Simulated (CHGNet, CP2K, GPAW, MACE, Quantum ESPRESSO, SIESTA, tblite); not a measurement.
**A faulty GPAW run on Zr2CO2 MXene, 4 layers (80 atoms)**

Program: GPAW 26.7.0, a calculation on a cell of 16 C, 32 Zr and 32 O, with vacuum.

run.py reads:

```python
import numpy as np
from ase.io import read
from gpaw import GPAW, FermiDirac

atoms = read("structure.xyz")
atoms.calc = GPAW(
    mode="lcao",
    basis="dzp",
    h=0.18,
    xc="PBE96",
    kpts={"size": (1, 1, 1), "gamma": True},
    occupations=FermiDirac(0.05),
    maxiter=60,
    symmetry={"point_group": False},
    txt="gpaw.txt",
)
energy = atoms.get_potential_energy(force_consistent=True)
forces = atoms.get_forces()
print(f"energy {energy:.6f} eV")
print("forces (eV/A)")
for i, (a, f) in enumerate(zip(atoms, forces)):
    print(f"{i:4d} {a.symbol:2s} {f[0]:10.5f} {f[1]:10.5f} {f[2]:10.5f}")
print(f"Fermi level {atoms.calc.get_fermi_level():.4f} eV")
for k in range(len(atoms.calc.get_ibz_k_points())):
    for s in range(atoms.calc.get_number_of_spins()):
        e = atoms.calc.get_eigenvalues(kpt=k, spin=s)
        n = np.searchsorted(e, atoms.calc.get_fermi_level())
        print(f"k {k} spin {s} levels about the Fermi level:", np.round(e[max(n - 6, 0):n], 4).tolist(), "|", np.round(e[n:n + 6], 4).tolist())
```

structure.xyz reads:

```xyz
80
Lattice="6.75240 0.00000 0.00000 -3.37620 5.84775 0.00000 0.00000 0.00000 40.78000" Properties=species:S:1:pos:R:3 pbc="T T T"
C 0.00263 0.00690 9.29172
Zr -0.03950 1.94496 10.69578
Zr 1.70167 0.97494 7.89949
O 1.73709 0.95839 11.63535
O -0.02387 1.96560 6.95788
C -1.63685 2.90236 9.31252
Zr -1.71379 4.88679 10.66315
Zr -0.00419 3.89215 7.92967
O 0.01962 3.87606 11.62312
O -1.69543 4.88094 6.99051
[... 66 atom lines left out ...]
Zr 5.04141 1.94976 32.84177
Zr 0.02377 0.97903 30.11399
O -0.02005 0.96429 33.78827
O 5.04344 1.98075 29.15688
```

Launch:

```console
OMP_NUM_THREADS=1 python run.py > output.txt
```

Log:

```text
ValueError: not enough values to unpack (expected 2, got 1)
NameError: Unknown functional: PBE96.
```

gpaw.txt:

```text
Input parameters:
  mode=LCAO(),
  basis={'default': 'dzp'},
  h=0.18,
  kpts=MonkhorstPack(size=(1, 1, 1), gamma=True),
  maxiter=60,
  occupations=Occupations(name='fermi-dirac', width=0.05, fixmagmom=False),
  symmetry=Symmetry(point_group=False),
  xc=XC(name='PBE96')
timing:  # [seconds]
```

Elapsed: 1.4 s, on 1 thread of Arm Neoverse V1, shared host; peak memory 0.1 GiB.

Banners, paths, timers and routine set-up lines are dropped from the logs unmarked, and long logs keep their key lines alone; longer cuts are marked.

Q: Find the fault and mend it.

An unknown functional: functional PBE96.

The program stopped at the start.

[Also dropped from logs without a mark: logging warnings of Python, and SIESTA's first energy breakdown and zero terms.]

[Logs are printed without paths, hosts, clocks, repeated set-up lines and the standing remarks that a program may print on its own settings, such as how far it seeks lower states.]

[Hosts, paths, dates, database ids (printed as entryN), source tags and the programs' standing remarks are cut or masked in the printed files.]

[This study's Quantum ESPRESSO runs used version 7.5.]
